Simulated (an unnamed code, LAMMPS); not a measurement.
# Molecular dynamics of glassy 68GeO2-32ZnO (mol %) (91 atoms), part 3 of 3

Aim: follow glassy 68GeO2-32ZnO (mol %) (91 atoms) for a short time with forces from DFT, then look at structure and electrons in the last frame.

unnamed code; Kohn-Sham DFT, PBE, PAW (set soft_2), plane waves.

The cell: 23 Ge, 11 Zn and 57 O. The quench rate of 50 K/ps far exceeds what a furnace or splat quench reaches. The starting topology of bonds comes from the classical model. The Brillouin zone is sampled at Γ only, in a cell whose shortest periodic width is 11 Å.

So far, density (g/cm³): step 4 (structure statistics late in the run) 4.31.

### 5. Single point at the last frame (continued)

Electrostatic potential energy in the ab plane at fractional z = 0.658, with atoms of Ge and Zn and O within 0.2 Å of it. With pseudopotentials it is smooth inside the atoms' cores, unlike the true potential.

Ten even steps from '_' (-35 eV) to '@' (12 eV), each cell a mean:
```
@@@@%%%%%%%%++--::==##%%@@@@@@@@@@@@@@##::____::##%%@@@@@@@@
@@##::..--**::____..==%%@@@@@@@@@@@@@@**::____::**%%@@@@@@@@
%%++____..++::____..==%%@@@@@@@@@@@@@@##==::::==%%@@@@@@%%%%
****==--**%%++--::==##%%@@@@@@@@@@@@@@@@%%######**##%%%%##**
--++##%%@@@@%%##**==**%%@@@@@@@@@@@@@@@@@@@@%%==____==##++--
--++##@@@@@@@@%%--__..##@@@@@@@@@@@@@@@@@@@@%%--____==##++--
++++##@@@@@@@@@@++::--##%%%%%%@@@@@@@@@@@@@@%%%%++++%%%%##**
::__..##@@@@@@@@@@%%%%%%####%%@@@@@@@@@@@@@@@@@@@@@@@@@@%%%%
..____**@@@@@@@@@@@@@@%%####%%@@@@@@@@@@@@@@@@@@@@@@@@@@@@%%
++::==##@@@@@@@@@@@@@@%%##%%@@@@@@@@@@@@@@@@@@@@@@@@@@@@@@@@
**----==##%%@@@@@@@@##....==@@@@@@@@@@@@@@@@@@@@@@@@@@@@@@%%
::____..++%%@@@@@@@@++____::%%%%@@@@@@@@@@@@@@@@@@@@@@@@%%##
::____..==%%@@@@@@@@%%==--++++==++%%@@@@%%@@@@@@%%%%@@%%%%**
++--::==##%%@@@@@@@@@@@@%%==..__..++##--..--##%%######====**
%%####%%%%@@@@@@@@@@@@@@%%--______==**..____****++++**==--##
@@@@@@@@@@@@@@@@@@@@@@@@%%**--::--**%%++--++%%##++++##%%%%@@
@@@@@@@@@@@@@@@@@@@@@@@@@@%%####%%%%@@@@@@@@@@%%####%%@@@@@@
@@@@@@@@@@@@%%%%%%%%**::--%%@@@@@@@@@@@@@@@@@@@@@@@@@@@@@@@@
%%@@%%####%%%%%%%%%%==__..**@@@@@@@@@@@@@@@@@@@@@@@@@@%%%%%%
**##==....**%%%%%%%%##==++##%%%%@@@@@@@@@@@@@@@@@@@@%%**====
--**--__..**%%%%%%%%%%%%##****####**##@@@@@@@@@@@@%%##==....
--**##**##@@@@@@@@@@%%%%**====++**--==%%@@@@@@@@@@%%##==....
**%%@@@@@@@@@@@@@@@@%%%%**++++**##**##%%@@%%%%%%@@%%%%**====
%%@@@@@@@@@@%%####%%%%%%%%####%%%%@@@@%%##++++##%%@@%%%%%%%%
```
Columns run along a (10.8 Å; values clipped at the 3rd and 97th percentile), rows up along b (10.8 Å). Atoms in or near the plane, at fractional coordinates: Ge at (0.27, 0.91), Ge at (0.07, 0.49), Zn at (0.50, 0.40), Zn at (0.72, 0.94), O at (0.67, 0.39), O at (0.82, 0.78), O at (0.40, 0.52), O at (0.10, 0.90), O at (0.05, 0.65).

Mean Löwdin charges: Ge +1.51, O -0.82, Zn +1.48 e (they miss 0.58 % of the electrons, so they add up to more than the cell's charge). The largest share in the top eV of filled states is O p (92 % of the projected weight), and in the lowest eV of empty states Ge s (38 % of the projected weight).

A closer look about Ge7, picked at random: 14 atoms, nearest first, numbered in the order of the input, with positions taken from that point.

```csv
atom,x,y,z,distance (Å),bonds,Löwdin charge (e),Fx,Fy,Fz (eV/Å)
Ge7,0.00,0.00,0.00,0.00,4,1.52,-0.95,-1.72,1.14
O72,1.50,-0.05,-0.83,1.72,3,-0.97,0.82,-0.01,-1.05
O74,0.23,-0.70,1.57,1.73,2,-0.76,0.28,-0.12,0.61
O70,-0.88,1.54,0.21,1.78,3,-0.79,-1.50,-0.88,-0.02
O87,-0.81,-1.34,-0.87,1.79,2,-0.77,-0.69,0.21,-0.27
Ge12,0.25,2.83,-0.27,2.86,4,1.53,0.99,2.30,0.34
O62,1.60,2.34,0.77,2.93,3,-0.91,0.42,-0.89,-0.99
Zn24,1.32,-0.84,-2.58,3.01,4,1.48,0.11,-0.30,0.08
Zn25,2.96,1.21,-0.41,3.22,4,1.47,-0.05,0.60,0.44
O80,0.31,2.59,-2.01,3.30,2,-0.76,0.57,-0.58,-0.56
Zn26,-2.29,1.61,1.86,3.36,4,1.49,0.17,-0.91,0.23
Ge10,1.21,-1.28,2.92,3.41,4,1.51,-1.13,-0.22,-0.71
Ge13,-2.21,-2.48,-1.10,3.49,4,1.54,0.54,1.10,1.83
O42,-2.45,-0.27,2.53,3.54,2,-0.88,-0.53,0.59,-1.22
```

The column of bonds counts only the pairs O-Ge within 2.27 Å, O-Zn within 2.50 Å; other neighbours, such as metal atoms beside each other in a compound, aren't counted, and periodic images can show an atom twice.

### 6. Outcome

| Quantity | Value |
| --- | --- |
| mean temperature, second half | 487.2 K |
| temperature swing, second half | 25.65 K |
| mean pressure, second half | 1.136 GPa |
| slope of the conserved energy against time, by least squares | -0.1163 meV/atom/ps |
| free energy per atom | -1842.0067 eV/atom |
| pressure | -0.08301 GPa |
| r.m.s. force component | 0.8925 eV/Å |
| gap (highest filled to lowest empty level) | 1.232 eV |
| wall time of the 2 DFT runs | 25 min |

What this shows: Over the second half of 131 fs the temperature averages 487 K with swings of 26 K r.m.s. The conserved energy stays within 0.064 meV/atom, peak to peak. The mean temperature of 487 K lies well off the 400 K of the input, so the thermostat hasn't yet brought the run to equilibrium. The count of bonds goes from 137 in the first frame to 139 in the last, by one set of cutoffs: 1 pairs passed out of them and 3 came within. The run spans 0.13 ps, too short for its means to be equilibrium values. Counting bonds as in the table, 91 % of Ge atoms have 4, 60 % of O atoms have 2 and 73 % of Zn atoms have 4 bonded neighbours. Counting bonds to Ge alone, not to Zn, 61 % of the oxygens join two of these atoms and 37 % one; 2 % join three.

Between filled and empty levels lie 1.23 eV (at Γ alone); a semilocal functional tends to put such gaps too low. In a disordered cell it changes from sample to sample, and tail or defect levels can set it.

What to keep in mind: The network of bonds at the start is that of the classical potential that made the cell; in DFT 1 of its 137 bonded pairs passed out of the cutoffs and 3 came within them. The pressure of a single frame lacks the kinetic term, about 0.48 GPa here.

Wall times in the study that this comes from, which may hold more runs than are used here (Zn11Ge23O57, 91 atoms), on shared hosts:

| program | run | level | k-mesh | cutoff | hardware | wall time |
| --- | --- | --- | --- | --- | --- | --- |
| unnamed code | dynamics of 131 steps | PBE | 1×1×1 | 420 eV | 4 threads of AMD EPYC 7R43 (Zen 3) | 25 min |
| unnamed code | SCF and DOS | PBE | 1×1×1 | 420 eV | 4 threads of AMD EPYC 7R43 (Zen 3) | 24 s |

[Logs are printed without paths, hosts, clocks, repeated set-up lines and the standing remarks that a program may print on its own settings, such as how far it seeks lower states.]

[Hosts, paths, dates, database ids (printed as entryN), source tags and the programs' standing remarks are cut or masked in the printed files.]
